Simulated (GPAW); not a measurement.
# Near-edge structure at the O K edge of Sr2Ti2O5 (Cmmm)

What does one-electron theory with a core hole give for the O K edge of Sr2Ti2O5 (Cmmm)?

Main program and level: GPAW 26.7.0; X-ray absorption from dipole matrix elements to empty bands, plane-wave PAW LDA.

### Step 1. Set-up

The structure is orthorhombic, space group Cmmm (No. 65). Conventional cell: a = 7.815 Å, b = 7.951 Å, c = 3.940 Å, α = 90.00°, β = 90.00°, γ = 90.00°. Nearest to Sr lie 10 O at 2.68 to 2.91 Å. Nearest to Ti lie 5 O at 1.95 to 1.99 Å. O has 2 Ti at 1.95 Å and 4 Sr at 2.78 Å nearest. Nearest to O lie 2 Ti at 1.98 Å and 4 Sr at 2.68 to 2.91 Å. Nearest to O lie 2 Ti at 1.99 Å and 4 Sr at 2.77 Å. Farther neighbours and most contacts between anions are not listed.

Coordinates:

```cif
data_structure
_symmetry_space_group_name_H-M 'P 1'
_symmetry_Int_Tables_number 1
_cell_length_a 5.5744
_cell_length_b 5.5744
_cell_length_c 3.9400
_cell_angle_alpha 90.000
_cell_angle_beta 90.000
_cell_angle_gamma 90.983
_cell_volume 122.41
loop_
_atom_site_label
_atom_site_type_symbol
_atom_site_fract_x
_atom_site_fract_y
_atom_site_fract_z
_atom_site_occupancy
Sr1 Sr 0.24650 0.75350 0.00000 1
Sr2 Sr 0.75350 0.24650 0.00000 1
Ti3 Ti 0.24960 0.24960 0.50000 1
Ti4 Ti 0.75040 0.75040 0.50000 1
O5 O 0.00000 0.00000 0.50000 1
O6 O 0.27480 0.27480 0.00000 1
O7 O 0.72520 0.72520 0.00000 1
O8 O 0.50000 0.00000 0.50000 1
O9 O 0.00000 0.50000 0.50000 1
```

### Step 2. The field without a hole

The ground state comes first: it tells whether the system has a gap, which decides how the excited electron is treated.

scf.py

```python
import numpy as np
from ase import Atoms
from ase.parallel import parprint, paropen
from gpaw import GPAW, PW, FermiDirac, Mixer, MixerDif, setup_paths
from gpaw.test import gen
setup_paths.insert(0, '.')
gen('O', name='nch1s', xcname='LDA', corehole=(1, 0, 0), write_xml=True)
from gpaw.mpi import world
world.barrier()

atoms = Atoms('Sr2Ti2O5',
    cell=[[3.90773, -3.975337, 0],
     [3.90773, 3.975337, 0],
     [0, 0, 3.940037]],
    scaled_positions=[[0.246496, 0.753504, 0],
     [0.753504, 0.246496, 0],
     [0.249601, 0.249601, 0.5],
     [0.750399, 0.750399, 0.5],
     [0, 0, 0.5],
     [0.274803, 0.274803, 0],
     [0.725197, 0.725197, 0],
     [0.5, 0, 0.5],
     [0, 0.5, 0.5]],
    pbc=True)
atoms.calc = calc = GPAW(legacy_gpaw=True, mode=PW(500), xc='LDA', setups={4: 'nch1s'},
    kpts={'size': (5, 5, 6), 'gamma': True}, occupations=FermiDirac(0.05),
    charge=0, mixer=Mixer(0.1, 5, 50), maxiter=150,
    convergence={'density': 0.0001}, txt='scf.txt')
energy = atoms.get_potential_energy() + calc.get_reference_energy()
ef = calc.get_fermi_level()
out = dict(energy=energy, fermi=ef, forces=atoms.get_forces().tolist())
parprint(f'all-electron energy {energy:.4f} eV, Fermi level {ef:.4f} eV')
ev = np.array([[calc.get_eigenvalues(k, s) for k in range(len(calc.get_ibz_k_points()))] for s in range(calc.get_number_of_spins())])
out['homo'], out['lumo'], out['counts'] = ev[ev < ef].max(), ev[ev > ef].min(), sorted(set((ev < ef).sum((0, 2)).tolist()))
out['filled'] = (ev[:, 0] < ef).sum(1).tolist()
import json
with paropen('out.json', 'w') as f:
    json.dump(out, f)
```

The run is started by

```console
$ OMP_NUM_THREADS=1 mpirun -n 4 gpaw python scf.py
```

Numbers of over 12 decimals in the logs are rounded to 6 here.

What it wrote:

```text
Input parameters:
  convergence: {density: 0.0001}
  kpts: {gamma: True,
         size: (5, 5, 6)}
  maxiter: 150
  mixer: {backend: pulay,
          beta: 0.1,
          method: separate,
          nmaxold: 5,
          weight: 50}
  mode: {ecut: 500.0,
         name: pw}
  occupations: {fixmagmom: False,
                name: fermi-dirac,
                width: 0.05}
  setups: {4: nch1s}

Initialize ...

[... PAW data sets ...]

Reference energy: -229280.908588  # eV

Spin-paired calculation

[... convergence settings ...]
Symmetries present (total): 8
  [... symmetry matrices ...]

150 k-points: 5 x 5 x 6 Monkhorst-Pack grid + [0.000000,0.000000,1/12]
36 k-points in the irreducible part of the Brillouin zone
       k-points in crystal coordinates                weights
   0:     0.00000000    0.00000000    0.00000000          1/150
   1:     0.00000000    0.00000000    0.16666667          2/150
   2:     0.00000000    0.00000000    0.33333333          2/150
   3:     0.00000000    0.00000000    0.50000000          1/150
   4:     0.20000000   -0.20000000    0.00000000          2/150
   5:     0.20000000   -0.20000000    0.16666667          4/150
   6:     0.20000000   -0.20000000    0.33333333          4/150
   7:     0.20000000   -0.20000000    0.50000000          2/150
   8:     0.20000000    0.00000000    0.00000000          4/150
   9:     0.20000000    0.00000000    0.16666667          8/150
          ...
  35:     0.40000000    0.40000000    0.50000000          2/150

Wave functions: Plane wave expansion
  Cutoff energy: 500.000 eV
  Number of coefficients (min, max): 3090, 3128
  Pulay-stress correction: 0.000000 eV/Ang^3 (de/decut=0.000000)
  Using FFTW library
  Wavefunction extrapolation:
    Improved wavefunction reuse through dual PAW basis

Occupation numbers: Fermi-Dirac:
  width: 0.0500  # eV

Eigensolver
   Davidson(niter=2)

Densities:
  Coarse grid: 30*30*21 grid
  Fine grid: 60*60*42 grid
  Total Charge: 0.000000

Density mixing:
  Method: separate
  Backend: pulay
  Linear mixing parameter: 0.1
  old densities: 5
  Width of damping distribution: 1.1
  Damping of long wavelength oscillations: 50

[... Hamiltonian set-up ...]
Number of atoms: 9
Number of atomic orbitals: 56
Number of bands in calculation: 49
Number of valence electrons: 74
Bands to converge: occupied

... initialized

Initializing position-dependent things.

Density initialized from atomic densities
Creating initial wave functions:
  49 bands from LCAO basis set

              O
        O    Ti        Ti
            O      Sr
              O       O
                 Sr

Atomic positions and initial magnetic moments

Positions:
   0 Sr     3.907730    2.015528    0.000000    ( 0.0000,  0.0000,  0.0000)
   1 Sr     3.907730   -2.015528    0.000000    ( 0.0000,  0.0000,  0.0000)
   2 Ti     1.950747   -0.000000    1.970018    ( 0.0000,  0.0000,  0.0000)
   3 Ti     5.864713   -0.000000    1.970018    ( 0.0000,  0.0000,  0.0000)
   4 O      0.000000    0.000000    1.970018    ( 0.0000,  0.0000,  0.0000)
   5 O      2.147712   -0.000000    0.000000    ( 0.0000,  0.0000,  0.0000)
   6 O      5.667748    0.000000    0.000000    ( 0.0000,  0.0000,  0.0000)
   7 O      1.953865   -1.987669    1.970018    ( 0.0000,  0.0000,  0.0000)
   8 O      1.953865    1.987669    1.970018    ( 0.0000,  0.0000,  0.0000)

Unit cell:
           periodic     x           y           z      points  spacing
  1. axis:    yes    3.907730   -3.975337    0.000000    30     0.1858
  2. axis:    yes    3.907730    3.975337    0.000000    30     0.1858
  3. axis:    yes    0.000000    0.000000    3.940037    21     0.1876

  Lengths:   5.574375   5.574375   3.940037
  Angles:   90.000000  90.000000  90.982740

Effective grid spacing dv^(1/3) = 0.1864

iter:   1   -80.852757
iter:   2   -76.286943   -0.73  -1.00
iter:   3   -73.686264   -0.96  -1.15
iter:   4   -73.725604   -1.85  -1.42
iter:   5   -73.540834   -1.83  -1.48
iter:   6   -73.427977   -1.88  -1.64
iter:   7   -73.401329   -2.71  -2.27
iter:   8   -73.400448c  -3.24  -2.60
iter:   9   -73.396305c  -3.63  -2.63
iter:  10   -73.396058c  -4.77  -3.15
iter:  11   -73.395918c  -4.98  -3.31
iter:  12   -73.395843c  -5.72  -3.43
iter:  13   -73.395776c  -5.41  -3.53
iter:  14   -73.395779c  -6.03  -3.74
iter:  15   -73.395787c  -6.44  -3.82
iter:  16   -73.395789c  -6.88  -4.19c
iter:  17   -73.395795c  -6.64  -4.39c
iter:  18   -73.395794c  -7.53c -4.63c

Converged after 18 iterations.

Dipole moment: (-0.000000, 0.000000, -0.000000) |e|*Ang

Energy contributions relative to reference atoms: (reference = -229280.908588)

Kinetic:        +40.676886
Potential:      -44.505073
External:        +0.000000
XC:             -69.226528
Entropy (-ST):   -0.046914
Local:           -0.317622
SIC:             +0.000000
--------------------------
Free energy:    -73.419251
Extrapolated:   -73.395794

Showing only first 2 kpts
 Kpt  Band  Eigenvalues  Occupancy
  0    35      5.05097    2.00000
  0    36      7.43295    1.99993
  0    37      7.63447    1.99624
  0    38      7.74794    1.96419

  1    35      4.99809    2.00000
  1    36      7.50277    1.99973
  1    37      7.78539    1.92574
  1    38      8.12402    0.05766

Fermi level: 7.94817

No gap
No difference between direct/indirect transitions

Forces in eV/Ang:
  0 Sr    0.00000    0.11478    0.00000
  1 Sr    0.00000   -0.11478    0.00000
  2 Ti   -0.45578    0.00000    0.00000
  3 Ti    0.45578    0.00000    0.00000
  4 O     0.00000    0.00000    0.00000
  5 O     0.04320    0.00000    0.00000
  6 O    -0.04320    0.00000    0.00000
  7 O     0.00000    0.00000    0.00000
  8 O     0.00000    0.00000    0.00000
Scalar-relativistic atomic LDA calculation for O (Oxygen, Z=8)
Core hole in 1s state (1s occupation: 2.0)
300 radial gridpoints.
|------------------------------------------------|
|------------------------------------------------|
[... the atom generator's iteration count ...]

Energy contributions:
-------------------------
Kinetic:      +74.266897
XC:            -7.772280
Potential:   -141.018865
-------------------------
Total:        -74.524248

state      eigenvalue         ekin         rmax
-----------------------------------------------
1s^2.0 :   -18.772897    28.821965        0.130
2s^2.0 :    -0.872866     3.204810        0.874
2p^4.0 :    -0.337925     2.553337        0.813
-----------------------------------------------
(units: Bohr and Hartree)

Generating PAW setup
Kinetic energy of the core from tauc = 57.689706
Cutoffs:
rc(s)=1.300
rc(p)=1.130
rc(d)=1.170
rc(vbar)=1.300
rc(comp)=1.260
rc(nct)=1.300

Kinetic energy of the core states: 57.643930
Charge: 0.0
Core electrons: 2.0
Valence electrons: 6.0
Pseudo-core charge: 0.000776
Shape function alpha=6.299
Pseudo-electron charge 5.666261
state    eigenvalue         norm
--------------------------------
2s(2) :    -0.872866     1.079797
*s    :     0.127134
2p(4) :    -0.337925     0.876472
*p    :     0.662075
*d    :     0.000000
--------------------------------

Diagonalizing with gridspacing h=0.050

state   all-electron     PAW
-------------------------------
2s:      -0.872866    -0.873954
2p:      -0.337925    -0.341740
*d:                    0.050276
*f:                    0.077289
-------------------------------
all-electron energy -229354.3044 eV, Fermi level 7.9482 eV
```

Run time: 34 s. Hardware: 4 MPI ranks of Arm Neoverse V2, shared host; peak memory 0.25 GiB.

The mesh shows no gap, so the system is treated as a metal and the core electron is put at the Fermi level (neutral cell).

### Step 3. Spectrum without a core hole, O atom 5

This cheap baseline ignores the attraction of the hole: it shows the absorber's empty states as they are in the ground state. The data set with a hole of occupation 0 only carries the core orbital.

The absorber has 2 Ti at 1.95 Å (linear, site symmetry mmm).

xas.py

```python
import numpy as np
from ase import Atoms
from ase.parallel import parprint, paropen
from gpaw import GPAW, PW, FermiDirac, Mixer, MixerDif, setup_paths
from gpaw.test import gen
setup_paths.insert(0, '.')
gen('O', name='nch1s', xcname='LDA', corehole=(1, 0, 0), write_xml=True)
from gpaw.mpi import world
world.barrier()

atoms = Atoms('Sr2Ti2O5',
    cell=[[3.90773, -3.975337, 0],
     [3.90773, 3.975337, 0],
     [0, 0, 3.940037]],
    scaled_positions=[[0.246496, 0.753504, 0],
     [0.753504, 0.246496, 0],
     [0.249601, 0.249601, 0.5],
     [0.750399, 0.750399, 0.5],
     [0, 0, 0.5],
     [0.274803, 0.274803, 0],
     [0.725197, 0.725197, 0],
     [0.5, 0, 0.5],
     [0, 0.5, 0.5]],
    pbc=True)
atoms.calc = calc = GPAW(legacy_gpaw=True, mode=PW(500), xc='LDA', setups={4: 'nch1s'},
    kpts={'size': (6, 6, 9), 'gamma': True}, occupations=FermiDirac(0.1),
    charge=0, mixer=Mixer(0.1, 5, 50), maxiter=150,
    convergence={'density': 0.0001}, txt='scf.txt')
energy = atoms.get_potential_energy() + calc.get_reference_energy()
ef = calc.get_fermi_level()
out = dict(energy=energy, fermi=ef, forces=atoms.get_forces().tolist())
parprint(f'all-electron energy {energy:.4f} eV, Fermi level {ef:.4f} eV')
ev = np.array([[calc.get_eigenvalues(k, s) for k in range(len(calc.get_ibz_k_points()))] for s in range(calc.get_number_of_spins())])
out['homo'], out['lumo'], out['counts'] = ev[ev < ef].max(), ev[ev > ef].min(), sorted(set((ev < ef).sum((0, 2)).tolist()))
out['filled'] = (ev[:, 0] < ef).sum(1).tolist()

from ase.units import Ha
from gpaw.xas import dipole_matrix_elements
nb = int(calc.get_number_of_electrons() / 2) + 86
top, nb = nb, nb + 8 + nb // 12
nscf = calc.fixed_density(kpts={'size': (4, 4, 5), 'gamma': True}, nbands=nb,
    convergence={'bands': top, 'eigenstates': 1e-5}, maxiter=60, txt='nscf.txt')
cell = atoms.cell.array
ops = [cell.T @ U.T @ np.linalg.inv(cell.T) for U in nscf.wfs.kd.symmetry.op_scc]
E = np.arange(-25, 34, 0.1)
fwhm = np.interp(E, [4, 25], [0.9, 3.5])
Y, X, zero, highest = 0, 0, 1e9, 1e9
for spin in range(nscf.get_number_of_spins()):
    wfs = nscf.wfs
    A = dipole_matrix_elements(wfs.setups[4])
    eps = np.zeros((wfs.kd.nibzkpts, nb))
    d = np.zeros((3, A.shape[1], wfs.kd.nibzkpts, nb), complex)
    for kpt in wfs.kpt_u:
        if kpt.s == spin and 4 in kpt.P_ani:
            eps[kpt.k] = kpt.eps_n * Ha
            d[:, :, kpt.k] = (kpt.weight * wfs.nspins / 2) ** 0.5 * np.inner(A, kpt.P_ani[4])
    world.sum(eps)
    world.sum(d)
    T = np.einsum('amkn,bmkn->abkn', d, d.conj()).real
    T = sum(np.einsum('ai,ijkn,bj->abkn', R, T, R) for R in ops) / len(ops)
    empty = eps > ef
    zero, highest = min(zero, eps[empty].min()), min(highest, eps[:, top - 1].min())
    lines = [(eps, T, empty)] if spin == 0 else lines + [(eps, T, empty)]
for eps, T, empty in lines:
    f = np.einsum('aakn->akn', T).reshape(3, -1)
    x = eps.ravel() - zero
    w = np.interp(x, E, fwhm) / 2.35482
    g = np.exp(-0.5 * ((E[:, None] - x) / w) ** 2) / (w * (2 * np.pi) ** 0.5)
    Y = Y + (f * empty.ravel()) @ g.T
    X = X + (f * ~empty.ravel()) @ g.T
out.update(E=E.round(2).tolist(), xas=Y.tolist(), xes=X.tolist(), zero=zero, valid=highest - zero, nk=len(eps), nb=nb)
for i in range(0, len(E), 10):
    parprint(f'{E[i]:7.2f}', *(f'{v:10.3e}' for v in Y[:, i]))
import json
with paropen('out.json', 'w') as f:
    json.dump(out, f)
```

The run is started by

```console
$ OMP_NUM_THREADS=1 mpirun -n 4 gpaw python xas.py
```

What it wrote:

```text
Input parameters:
  convergence: {density: 0.0001}
  kpts: {gamma: True,
         size: (6, 6, 9)}
  maxiter: 150
  mixer: {backend: pulay,
          beta: 0.1,
          method: separate,
          nmaxold: 5,
          weight: 50}
  mode: {ecut: 500.0,
         name: pw}
  occupations: {fixmagmom: False,
                name: fermi-dirac,
                width: 0.1}
  setups: {4: nch1s}

Initialize ...

[...]
*p    :     0.662075
*d    :     0.000000
--------------------------------

Diagonalizing with gridspacing h=0.050

state   all-electron     PAW
-------------------------------
2s:      -0.872866    -0.873954
2p:      -0.337925    -0.341740
*d:                    0.050276
*f:                    0.077289
-------------------------------
all-electron energy -229354.3082 eV, Fermi level 7.9573 eV
[...]
32.00  5.146e-05  6.506e-05  8.622e-05
  33.00  6.156e-05  7.490e-05  8.687e-05
[key lines of the parts left out:]
Converged after 17 iterations.
Dipole moment: (-0.000000, 0.000000, -0.000000) |e|*Ang
Free energy:    -73.478252
Fermi level: 7.95726
```

Elapsed: 100 s, on 4 MPI ranks; peak memory 0.37 GiB.

The O K spectrum, O atom 5, no core hole (energy from the lowest empty level; intensity scaled to a mean of 1 over the first 20 eV; polarised curves are means over the symmetry-equivalent atoms):

| E (eV) | isotropic | ε ∥ x | ε ∥ y | ε ∥ z |
| --- | --- | --- | --- | --- |
| -2.0 | 0.00 | 0.00 | 0.00 | 0.00 |
| -1.5 | 0.00 | 0.00 | 0.00 | 0.00 |
| -1.0 | 0.01 | 0.01 | 0.01 | 0.00 |
| -0.5 | 0.13 | 0.18 | 0.18 | 0.01 |
| 0.0 | 0.55 | 0.56 | 0.98 | 0.10 |
| 0.5 | 0.98 | 0.65 | 1.48 | 0.80 |
| 1.0 | 1.57 | 0.59 | 1.23 | 2.87 |
| 1.5 | 1.58 | 0.49 | 1.53 | 2.73 |
| 2.0 | 0.95 | 0.90 | 0.87 | 1.06 |
| 2.5 | 0.85 | 2.02 | 0.26 | 0.28 |
| 3.0 | 1.12 | 2.36 | 0.48 | 0.51 |
| 3.5 | 1.64 | 2.61 | 1.12 | 1.20 |
| 4.0 | 1.39 | 1.67 | 1.28 | 1.23 |
| 4.5 | 1.26 | 1.42 | 1.03 | 1.32 |
| 5.0 | 1.66 | 1.62 | 1.22 | 2.15 |
| 5.5 | 1.92 | 1.46 | 1.81 | 2.50 |
| 6.0 | 1.57 | 1.14 | 1.76 | 1.79 |
| 6.5 | 1.07 | 1.01 | 1.22 | 0.97 |
| 7.0 | 0.74 | 0.67 | 0.93 | 0.60 |
| 7.5 | 0.57 | 0.28 | 0.86 | 0.59 |
| 8.0 | 0.62 | 0.12 | 0.94 | 0.79 |
| 8.5 | 0.78 | 0.12 | 1.10 | 1.12 |
| 9.0 | 0.87 | 0.15 | 1.15 | 1.32 |
| 9.5 | 0.83 | 0.20 | 1.07 | 1.21 |
| 10.0 | 0.76 | 0.27 | 0.99 | 1.01 |
| 10.5 | 0.79 | 0.42 | 1.04 | 0.93 |
| 11.0 | 0.95 | 0.69 | 1.18 | 0.99 |
| 11.5 | 1.19 | 1.17 | 1.29 | 1.09 |
| 12.0 | 1.40 | 1.87 | 1.27 | 1.08 |
| 12.5 | 1.53 | 2.54 | 1.11 | 0.94 |
| 13.0 | 1.49 | 2.83 | 0.89 | 0.75 |
| 13.5 | 1.28 | 2.61 | 0.65 | 0.58 |
| 14.0 | 0.98 | 2.09 | 0.44 | 0.41 |
| 14.5 | 0.71 | 1.54 | 0.31 | 0.29 |
| 15.0 | 0.53 | 1.11 | 0.25 | 0.24 |
| 15.5 | 0.45 | 0.84 | 0.28 | 0.24 |
| 16.0 | 0.44 | 0.68 | 0.36 | 0.29 |
| 16.5 | 0.48 | 0.60 | 0.48 | 0.36 |
| 17.0 | 0.54 | 0.56 | 0.61 | 0.45 |
| 17.5 | 0.61 | 0.54 | 0.73 | 0.58 |
| 18.0 | 0.69 | 0.52 | 0.82 | 0.72 |
| 18.5 | 0.75 | 0.49 | 0.89 | 0.88 |
| 19.0 | 0.81 | 0.47 | 0.95 | 1.00 |
| 19.5 | 0.84 | 0.44 | 1.01 | 1.07 |
| 20.0 | 0.84 | 0.41 | 1.03 | 1.08 |
| 20.5 | 0.81 | 0.39 | 1.01 | 1.04 |
| 21.0 | 0.76 | 0.36 | 0.95 | 0.96 |
| 21.5 | 0.69 | 0.34 | 0.87 | 0.87 |
| 22.0 | 0.63 | 0.33 | 0.79 | 0.77 |
| 22.5 | 0.57 | 0.31 | 0.71 | 0.69 |
| 23.0 | 0.52 | 0.30 | 0.65 | 0.63 |
| 23.5 | 0.49 | 0.28 | 0.61 | 0.58 |
| 24.0 | 0.46 | 0.27 | 0.57 | 0.54 |
| 24.5 | 0.45 | 0.26 | 0.55 | 0.53 |
| 25.0 | 0.44 | 0.27 | 0.54 | 0.52 |
| 25.5 | 0.45 | 0.29 | 0.54 | 0.53 |
| 26.0 | 0.47 | 0.32 | 0.54 | 0.56 |
| 26.5 | 0.50 | 0.36 | 0.54 | 0.58 |
| 27.0 | 0.52 | 0.41 | 0.55 | 0.61 |
| 27.5 | 0.55 | 0.46 | 0.55 | 0.63 |
| 28.0 | 0.57 | 0.51 | 0.55 | 0.65 |
| 28.5 | 0.58 | 0.54 | 0.55 | 0.66 |
| 29.0 | 0.59 | 0.55 | 0.55 | 0.67 |
| 29.5 | 0.60 | 0.56 | 0.55 | 0.69 |
| 30.0 | 0.61 | 0.55 | 0.56 | 0.72 |
| 30.5 | 0.64 | 0.55 | 0.58 | 0.78 |
| 31.0 | 0.67 | 0.54 | 0.62 | 0.85 |
| 31.5 | 0.70 | 0.55 | 0.66 | 0.91 |
| 32.0 | 0.74 | 0.57 | 0.72 | 0.95 |

Main maxima below 24 eV (height): 1.3 eV (1.72), 3.6 eV (1.65), 5.5 eV (1.92), 9.0 eV (0.87), 12.6 eV (1.54) and 19.8 eV (0.85). A K edge sees empty p states; the first features are O p mixed into the empty d states of the Ti neighbours, and the broad ones above probably into the cations' higher empty bands.

The same matrix elements for filled bands give the O K emission of O atom 5 (ground-state approximation; energy from the lowest empty level, largest value 1):

| E (eV) | emission |
| --- | --- |
| -24.00 | 0.00 |
| -23.25 | 0.00 |
| -22.50 | 0.00 |
| -21.75 | 0.00 |
| -21.00 | 0.00 |
| -20.25 | 0.00 |
| -19.50 | 0.00 |
| -18.75 | 0.00 |
| -18.00 | 0.00 |
| -17.25 | 0.00 |
| -16.50 | 0.00 |
| -15.75 | 0.00 |
| -15.00 | 0.00 |
| -14.25 | 0.00 |
| -13.50 | 0.00 |
| -12.75 | 0.00 |
| -12.00 | 0.00 |
| -11.25 | 0.00 |
| -10.50 | 0.00 |
| -9.75 | 0.00 |
| -9.00 | 0.00 |
| -8.25 | 0.00 |
| -7.50 | 0.01 |
| -6.75 | 0.24 |
| -6.00 | 1.00 |
| -5.25 | 0.54 |
| -4.50 | 0.31 |
| -3.75 | 0.56 |
| -3.00 | 0.20 |
| -2.25 | 0.01 |
| -1.50 | 0.00 |
| -0.75 | 0.02 |
| 0.00 | 0.03 |
| 0.75 | 0.00 |
| 1.50 | 0.00 |
| 2.25 | 0.00 |
| 3.00 | 0.00 |

Emission maxima: -6.0 eV (1.00) and -3.8 eV (0.56).

(Continued in part 2 of 4.)

[Banner, clock and machine lines of the logs are left out without a mark of their own.]

[Logs are printed without paths, hosts, clocks, repeated set-up lines and the standing remarks that a program may print on its own settings, such as how far it seeks lower states.]

[Hosts, paths, dates, database ids (printed as entryN), source tags and the programs' standing remarks are cut or masked in the printed files.]

[Lists of maxima count a maximum above −3 eV only where it reaches 4 % of the highest in the window and stands out from its surroundings by 2 % of it (1.5 % where it reaches 55 %); shoulders and weaker maxima are passed over, and of the rest the first, up to two pre-edge ones and the few strongest are named.]
